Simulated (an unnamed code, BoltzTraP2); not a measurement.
## Carriers in Na3SeBr (invented, antiperovskite type)

Aim: where do the bands of Na3SeBr (invented, antiperovskite type) have their extrema, how heavy are electrons and holes, and what Seebeck coefficient follows?

Calculated with the unnamed code; DFT LDA, scalar-relativistic, plane waves, PAW.

Report form: the programs' logs are mostly left out.

## 1. Set-up

Symmetry: Pm-3m, No. 221, cubic system. The conventional cell has a = 6.000 Å, b = 6.000 Å, c = 6.000 Å, α = 90.00°, β = 90.00°, γ = 90.00°. Br has 12 Na at 4.24 Å nearest. Nearest to Se lie 6 Na at 3.00 Å. Nearest to Na lie 2 Se at 3.00 Å. Farther neighbours and most contacts between anions are not listed.

Coordinates:

```cif
data_structure
_symmetry_space_group_name_H-M 'P 1'
_symmetry_Int_Tables_number 1
_cell_length_a 6.0000
_cell_length_b 6.0000
_cell_length_c 6.0000
_cell_angle_alpha 90.000
_cell_angle_beta 90.000
_cell_angle_gamma 90.000
_cell_volume 216.00
loop_
_atom_site_label
_atom_site_type_symbol
_atom_site_fract_x
_atom_site_fract_y
_atom_site_fract_z
_atom_site_occupancy
Br1 Br 0.00000 0.00000 0.00000 1
Se2 Se 0.50000 0.50000 0.50000 1
Na3 Na 0.50000 0.50000 0.00000 1
Na4 Na 0.50000 0.00000 0.50000 1
Na5 Na 0.00000 0.50000 0.50000 1
```

## 2. A first look on a coarse mesh

A cheap first run: it tells metal from semiconductor and sets the mesh and the occupations of what follows.

The input, input.yaml:

```yaml
crystal:
  lattice:
    - [6.0, 0.0, 0.0]
    - [0.0, 6.0, 0.0]
    - [0.0, 0.0, 6.0]
  atoms:
    - { symbol: Br, position: [0.0, 0.0, 0.0] }
    - { symbol: Se, position: [0.5, 0.5, 0.5] }
    - { symbol: Na, position: [0.5, 0.5, 0.0] }
    - { symbol: Na, position: [0.5, 0.0, 0.5] }
    - { symbol: Na, position: [0.0, 0.5, 0.5] }
kpoints:
  mp_grid: { grid: [4, 4, 4] }
hamiltonian:
  xc: lda
scf:
  occupations: { method: gaussian, width: 0.1 }
output:
  forces: true
  stress: true
  eigenvalues: true
```

Launch:

```bash
dft run input.yaml --threads 4 --pin off --max-ram 9216MiB --backend cpu --events-out ev --progress --plain --runs-dir out
```

Run time: 1.1 s. Hardware: 4 threads of Arm Neoverse V2, shared host; peak memory 0.36 GiB; 3.7 s of CPU time.

This step gave:

```yaml
free_energy: -12481.3351 eV
pressure: -3.372 GPa
energy_per_atom: -2496.2670 eV
volume_per_atom: 43.20 Å³
vbm_k: 0, 0, 0
cbm_k: 0, 0, 0
gap_on_the_ground_state_mesh: 1.814 eV
direct_gap_on_the_ground_state_mesh: 1.814 eV
```

The cell starts stretched (-3.4 GPa), and the mesh shows a gap of 1.81 eV.

## 3. Relaxing the structure

Band edges move by tens of meV for each per cent of volume, so cell and ions are relaxed before anything is read from the bands.

input.yaml, the sections that differ from step 2:

```yaml
kpoints:
  mp_grid: { grid: [6, 6, 6] }
scf:
  occupations: { method: gaussian, width: 0.02 }
output:
  forces: true
  stress: true
  eigenvalues: true
  write_density: true
  write_potential: true
  elf: true
  volumetric_format: npy
relax:
  adjacent_minimum: "off"
  f_tol: 0.005
  max_steps: 80
  cell: { stress_tol: 0.05 }
# crystal, hamiltonian: as in step 2
```

Wall time 14 s (4 threads); peak memory 0.35 GiB; 52 s of CPU time.

Step by step:

| step | energy less that of the first step (eV) | largest force component (eV/Å) | pressure (GPa) | volume (Å³) |
| --- | --- | --- | --- | --- |
| 1 | 0.0000 | 0.0000 | -3.37 | 216.00 |
| 2 | -0.3934 | 0.0000 | -3.11 | 196.73 |
| 3 | -0.8636 | 0.0000 | -2.01 | 168.51 |
| 4 | -1.0058 | 0.0000 | 0.63 | 143.14 |
| 5 | -1.0133 | 0.0000 | -0.14 | 148.49 |
| 6 | -1.0138 | 0.0000 | -0.01 | 147.53 |
| 7* | -1.0106 | 0.0000 | -0.02 | 147.53 |

Relaxation steps marked * repeat the geometry before them on a plane-wave basis chosen anew for their cell, so energy and pressure can jump there.

The run keeps the 48 symmetry operations that it works with, so distortions that break them were not tested.

| conventional cell, symmetrised | before | after | change |
| --- | --- | --- | --- |
| a (Å) | 6.000 | 5.284 | -11.9 % |
| b (Å) | 6.000 | 5.284 | -11.9 % |
| c (Å) | 6.000 | 5.284 | -11.9 % |
| volume (Å³/atom) | 43.20 | 29.51 | -31.7 % |

The relaxed structure:

```cif
data_structure
_symmetry_space_group_name_H-M 'P 1'
_symmetry_Int_Tables_number 1
_cell_length_a 5.2840
_cell_length_b 5.2840
_cell_length_c 5.2840
_cell_angle_alpha 90.000
_cell_angle_beta 90.000
_cell_angle_gamma 90.000
_cell_volume 147.53
loop_
_atom_site_label
_atom_site_type_symbol
_atom_site_fract_x
_atom_site_fract_y
_atom_site_fract_z
_atom_site_occupancy
Br1 Br 0.00000 0.00000 0.00000 1
Se2 Se 0.50000 0.50000 0.50000 1
Na3 Na 0.50000 0.50000 0.00000 1
Na4 Na 0.50000 0.00000 0.50000 1
Na5 Na 0.00000 0.50000 0.50000 1
```

Numbers from this step:

```
free energy                         : -12482.3460 eV
pressure                            : -0.02006 GPa
energy per atom                     : -2496.4692 eV
volume per atom                     : 29.51 Å³
gap on the ground-state mesh        : 2.235 eV
direct gap on the ground-state mesh : 2.235 eV
```

Electrostatic potential energy in the ac plane at fractional y = 0.500, with atoms of Se and Na within 0.2 Å of it. With pseudopotentials it is smooth inside the atoms' cores, unlike the true potential.

Ten even steps from '_' (-59 eV) to '@' (6 eV), each cell a mean:
```
@@@@@@@@@@%%==__..**@@@@@@@@@@
@@@@@@@@@@@@##****%%@@@@@@@@@@
@@@@@@@@@@@@@@@@@@@@@@@@@@@@@@
@@@@@@@@@@@@@@@@@@@@@@@@@@@@@@
%%@@@@@@@@@@%%##%%@@@@@@@@@@@@
++##@@@@@@%%******##@@@@@@%%**
__--%%@@@@**##%%%%**%%@@@@**..
__::%%@@@@**##%%%%**##@@@@**__
::++%%@@@@##**####**%%@@@@##==
%%%%@@@@@@@@##****%%@@@@@@@@%%
@@@@@@@@@@@@@@@@@@@@@@@@@@@@@@
@@@@@@@@@@@@@@@@@@@@@@@@@@@@@@
@@@@@@@@@@@@%%%%%%@@@@@@@@@@@@
@@@@@@@@@@%%++::--##@@@@@@@@@@
@@@@@@@@@@%%::____++%%@@@@@@@@
```
Columns run along a (5.3 Å; values clipped at the 3rd and 97th percentile), rows up along c (5.3 Å). Atoms in or near the plane, at fractional coordinates: Se at (0.50, 0.50), Na at (0.50, 0.00), Na at (0.00, 0.50).

Valence density in the ac plane at fractional y = 0.500, with atoms of Se and Na within 0.2 Å of it. It is the smooth field of the valence electrons, not physical close to the nuclei.

Ten steps, logarithmic in the rise over the least value, from '_' (0 e/Å³) to '@' (28 e/Å³), each cell a mean:
```
__________..**%%##==__________
____________::====..__________
______________....____________
____________........__________
__________..::::::....________
==::____..::==++++--....__..==
%%**::....--**@@%%++::....==##
%%**::....--##@@@@++::....==%%
**==..__..::++##**==::..__::**
::..____....::----::..______..
__________..........__________
______________....____________
____________..::::____________
__________..==****::__________
__________::**%%%%==__________
```
Columns run along a (5.3 Å), rows up along c (5.3 Å). Atoms in or near the plane, at fractional coordinates: Se at (0.50, 0.50), Na at (0.50, 0.00), Na at (0.00, 0.50).

ELF in the ac plane at fractional y = 0.500, with atoms of Se and Na within 0.2 Å of it. It is the smooth field of the valence electrons, not physical close to the nuclei.

Values, 15 rows by 15 columns, each cell a mean:
```
0.01 0.01 0.01 0.01 0.02 0.31 0.58 0.46 0.52 0.54 0.11 0.01 0.01 0.01 0.01
0.01 0.01 0.02 0.03 0.02 0.08 0.32 0.45 0.42 0.20 0.03 0.03 0.02 0.02 0.01
0.01 0.01 0.04 0.12 0.17 0.13 0.10 0.11 0.11 0.11 0.15 0.16 0.08 0.02 0.01
0.01 0.01 0.06 0.28 0.52 0.58 0.56 0.54 0.55 0.57 0.57 0.43 0.16 0.03 0.01
0.16 0.06 0.05 0.33 0.70 0.78 0.80 0.80 0.80 0.79 0.76 0.57 0.15 0.03 0.11
0.59 0.42 0.09 0.27 0.74 0.80 0.77 0.70 0.73 0.80 0.79 0.57 0.11 0.20 0.54
0.42 0.56 0.22 0.22 0.74 0.80 0.60 0.31 0.40 0.73 0.80 0.55 0.11 0.42 0.52
0.32 0.55 0.26 0.21 0.74 0.79 0.54 0.20 0.31 0.70 0.80 0.54 0.11 0.45 0.46
0.57 0.52 0.15 0.24 0.74 0.80 0.71 0.54 0.60 0.77 0.80 0.56 0.10 0.32 0.58
0.40 0.20 0.05 0.30 0.73 0.80 0.80 0.79 0.80 0.80 0.78 0.58 0.13 0.08 0.31
0.02 0.02 0.06 0.32 0.63 0.73 0.74 0.74 0.74 0.74 0.70 0.52 0.17 0.02 0.02
0.01 0.01 0.05 0.19 0.32 0.30 0.24 0.21 0.22 0.27 0.33 0.28 0.12 0.03 0.01
0.01 0.01 0.03 0.05 0.06 0.05 0.15 0.26 0.22 0.09 0.05 0.06 0.04 0.02 0.01
0.01 0.01 0.01 0.01 0.02 0.20 0.52 0.55 0.56 0.42 0.06 0.01 0.01 0.01 0.01
0.01 0.01 0.01 0.01 0.02 0.40 0.57 0.32 0.42 0.59 0.16 0.01 0.01 0.01 0.01
```
Columns run along a (5.3 Å), rows up along c (5.3 Å). Atoms in or near the plane, at fractional coordinates: Se at (0.50, 0.50), Na at (0.50, 0.00), Na at (0.00, 0.50).

## 4. Relaxing the structure

This relaxation starts from the cell in which the run before ended, with a plane-wave basis chosen for that cell.

input.yaml: that of step 3 with these lines changed.

```diff
@@ -2,5 +2,5 @@
   lattice:
-    - [6.0, 0.0, 0.0]
-    - [0.0, 6.0, 0.0]
-    - [0.0, 0.0, 6.0]
+    - [5.2839990203, 0.0, 0.0]
+    - [0.0, 5.2839990203, 0.0]
+    - [0.0, 0.0, 5.2839990203]
   atoms:
```

Wall time 2.7 s (4 threads); peak memory 0.3 GiB.

Little changed from the start: no atom moved by 0.005 Å and no cell edge by 0.1 %.

## 5. Tighter thresholds

The runs that follow take small differences, which need a base closer to rest than an ordinary relaxation gives.

input.yaml, the sections that differ from step 4:

```yaml
scf:
  occupations: { method: fixed }
output:
  forces: true
  stress: true
  eigenvalues: true
relax:
  adjacent_minimum: "off"
  f_tol: 0.001
  max_steps: 60
  cell: { stress_tol: 0.01 }
# crystal, kpoints, hamiltonian: as in step 4
```

Wall time 5 s (4 threads); peak memory 0.27 GiB.

Little changed from the start: no atom moved by 0.005 Å and no cell edge by 0.1 %.

This step gave:

```
pressure                            : 1.59e-4 GPa
volume per atom                     : 29.48 Å³
gap on the ground-state mesh        : 2.236 eV
direct gap on the ground-state mesh : 2.236 eV
```

## 6. Bands over the whole zone

Transport needs the bands over the whole zone. They are solved at fixed density on 10×10×10 points, with empty bands.

The input, input.yaml:

```yaml
crystal:
  lattice:
    - [5.2822328011, 0.0, 0.0]
    - [0.0, 5.2822328011, 0.0]
    - [0.0, 0.0, 5.2822328011]
  atoms:
    - { symbol: Br, position: [0.0, 0.0, 0.0] }
    - { symbol: Se, position: [0.5, 0.5, 0.5] }
    - { symbol: Na, position: [0.5, 0.5, 0.0] }
    - { symbol: Na, position: [0.5, 0.0, 0.5] }
    - { symbol: Na, position: [0.0, 0.5, 0.5] }
kpoints:
  mp_grid: { grid: [6, 6, 6] }
  band_path:
    path:
      - [[0.0, 0.0, 0.0], [0.0, 0.5, 0.0], [0.5, 0.5, 0.0], [0.0, 0.0, 0.0], [0.5, 0.5, 0.5], [0.0, 0.5, 0.0]]
      - [[0.5, 0.5, 0.5], [0.5, 0.5, 0.0]]
    npoints: 8
hamiltonian:
  xc: lda
scf:
  occupations: { method: gaussian, width: 0.01 }
  n_extra_bands: 11
output:
  eigenvalues: true
  boltztrap: { nscf_kmesh: [10, 10, 10] }
checkpoint:
  read: start.run
  write: ck
  compress: false
  write_wavefunctions: false
  write_every: 100000
```

The job ended after 4.7 s (4 threads; peak memory 0.29 GiB).

Electronic bands along the path, in eV, zero at the Fermi level of the run; v1 is the highest filled band, c1 the lowest empty one:

| point | v4 | v3 | v2 | v1 | c1 | c2 | c3 | c4 |
| --- | --- | --- | --- | --- | --- | --- | --- | --- |
| Γ | -2.32 | -1.12 | -1.12 | -1.12 | 1.12 | 3.75 | 3.75 | 6.68 |
| halfway | -2.23 | -1.68 | -1.22 | -1.22 | 2.04 | 4.08 | 4.23 | 6.24 |
| X | -2.11 | -2.11 | -1.36 | -1.36 | 3.60 | 3.61 | 4.80 | 5.51 |
| halfway | -2.09 | -1.57 | -1.36 | -1.33 | 3.28 | 3.63 | 5.03 | 5.51 |
| M | -2.07 | -1.34 | -1.34 | -1.30 | 2.89 | 3.49 | 5.14 | 5.14 |
| halfway | -2.17 | -1.71 | -1.27 | -1.24 | 2.51 | 4.12 | 4.74 | 5.68 |
| Γ | -2.32 | -1.12 | -1.12 | -1.12 | 1.12 | 3.75 | 3.75 | 6.68 |
| halfway | -2.50 | -1.48 | -1.42 | -1.42 | 3.04 | 4.69 | 4.70 | 4.70 |
| R | -2.44 | -1.95 | -1.95 | -1.95 | 4.67 | 4.67 | 4.67 | 5.61 |
| halfway | -2.29 | -1.67 | -1.52 | -1.33 | 3.58 | 4.09 | 4.61 | 5.09 |
| X | -2.11 | -2.11 | -1.36 | -1.36 | 3.60 | 3.61 | 4.80 | 5.51 |
| jump to R | -2.44 | -1.95 | -1.95 | -1.95 | 4.67 | 4.67 | 4.67 | 5.61 |
| halfway | -2.27 | -1.65 | -1.58 | -1.58 | 3.62 | 4.36 | 4.82 | 4.82 |
| M | -2.07 | -1.34 | -1.34 | -1.30 | 2.89 | 3.49 | 5.14 | 5.14 |

The path shows a direct gap of 2.24 eV (valence top at Γ, conduction bottom at Γ).

## 7. Curvature at the band edges

The curvature is taken from levels at small steps around each extremum, in 13 directions and at two step lengths.

input.yaml, the sections that differ from step 6:

```yaml
kpoints:
  mp_grid: { grid: [6, 6, 6] }
output:
  eigenvalues: true
  eigenstates:
    kpoints:
      - [0.0, 0.0, 0.0]
      - [0.006725548, 0.0, 0.0]
      - [0.0, 0.006725548, 0.0]
      - [0.0, 0.0, 0.006725548]
      - [0.00475568, 0.00475568, 0.0]
      - [0.00475568, -0.00475568, 0.0]
      - [0.00475568, 0.0, 0.00475568]
      - [0.00475568, 0.0, -0.00475568]
      [... 151 more points cut here ...]
# crystal, hamiltonian, scf, checkpoint: as in step 6
```

Elapsed: 8.4 s, on 4 threads; peak memory 0.49 GiB.

Numbers from this step:

* gap: 2.236 eV
* least direct gap at the extrema: 2.236 eV

Principal masses from central differences at 0.008 and 0.03 1/Å; none where several bands meet, where no mass tensor could be fitted or where the gap at the point is too small for a parabola. Band extrema:

| band | point | k1 | k2 | k3 | valleys in the zone | degeneracy | E - E_VBM (eV) | direct gap there (eV) | m1 (m_e) | m2 (m_e) | m3 (m_e) | DOS mass of one valley (m_e) | conductivity mass (m_e) | non-parabolicity (1/eV) |
| --- | --- | --- | --- | --- | --- | --- | --- | --- | --- | --- | --- | --- | --- | --- |
| conduction | Γ | 0 | 0 | 0 | 1 | 1 | 2.236 | 2.236 | 0.275 | 0.275 | 0.275 | 0.275 | 0.275 | - |
| valence | Γ | 0 | 0 | 0 | 1 | 3 | 0 | 2.236 | - | - | - | - | - | - |
| valence | M | 0 | -0.5 | -0.5 | 3 | 1 | -0.1842 | 4.197 | 0.727 | 10.9 | 10.9 | 4.42 | 1.92 | - |

Cartesian directions of the cell. Directional masses, by row:

| band | point | branch from the edge | offset from the edge (eV) | m along 100 (m_e) | m along 010 (m_e) | m along 001 (m_e) | m along 110 (m_e) | m along 101 (m_e) | m along 011 (m_e) | m along 111 (m_e) |
| --- | --- | --- | --- | --- | --- | --- | --- | --- | --- | --- |
| conduction | Γ | 1 | 0 | 0.275 | 0.275 | 0.275 | 0.275 | 0.275 | 0.275 | 0.275 |
| valence | Γ | 1 | 0 | 2.79 | 2.79 | 2.79 | 3.54 | 3.54 | 3.54 | 3.25 |
| valence | Γ | 2 | 0 | 2.79 | 2.79 | 2.79 | 2.8 | 2.8 | 2.8 | 3.25 |
| valence | Γ | 3 | 0 | 0.383 | 0.383 | 0.383 | 0.373 | 0.373 | 0.373 | 0.369 |
| valence | M | 1 | 0 | 0.71 | 9.68 | 9.68 | 1.38 | 1.38 | 9.78 | 1.96 |
| valence | M | 2 | 0.0351 | 1.27 | 8.49 | 8.49 | 2.07 | 2.07 | - | 6.32 |
| valence | M | 3 | 0.0351 | 1.27 | 1.33 | 1.33 | 1.3 | 1.3 | 0.976 | 1.03 |

The band alignment (eV, zero at the valence-band maximum):

|  | energy (eV) |
| --- | --- |
| conduction Γ | 2.24 |
| valence Γ | 0.00 |
| valence Γ | 0.00 |
| valence Γ | 0.00 |
| valence M | -0.18 |
| valence M | -0.22 |
| valence M | -0.22 |

The refined gap is 2.236 eV, within a few meV of the value on the ground-state mesh. The valence top is threefold here, which spin–orbit coupling would split.

[end of part 1 of 2]

[Launcher and loader lines and one remark on files are left out of these logs.]

[Logs are printed without paths, hosts, clocks, repeated set-up lines and the standing remarks that a program may print on its own settings, such as how far it seeks lower states.]

[Hosts, paths, dates, database ids (printed as entryN), source tags and the programs' standing remarks are cut or masked in the printed files.]
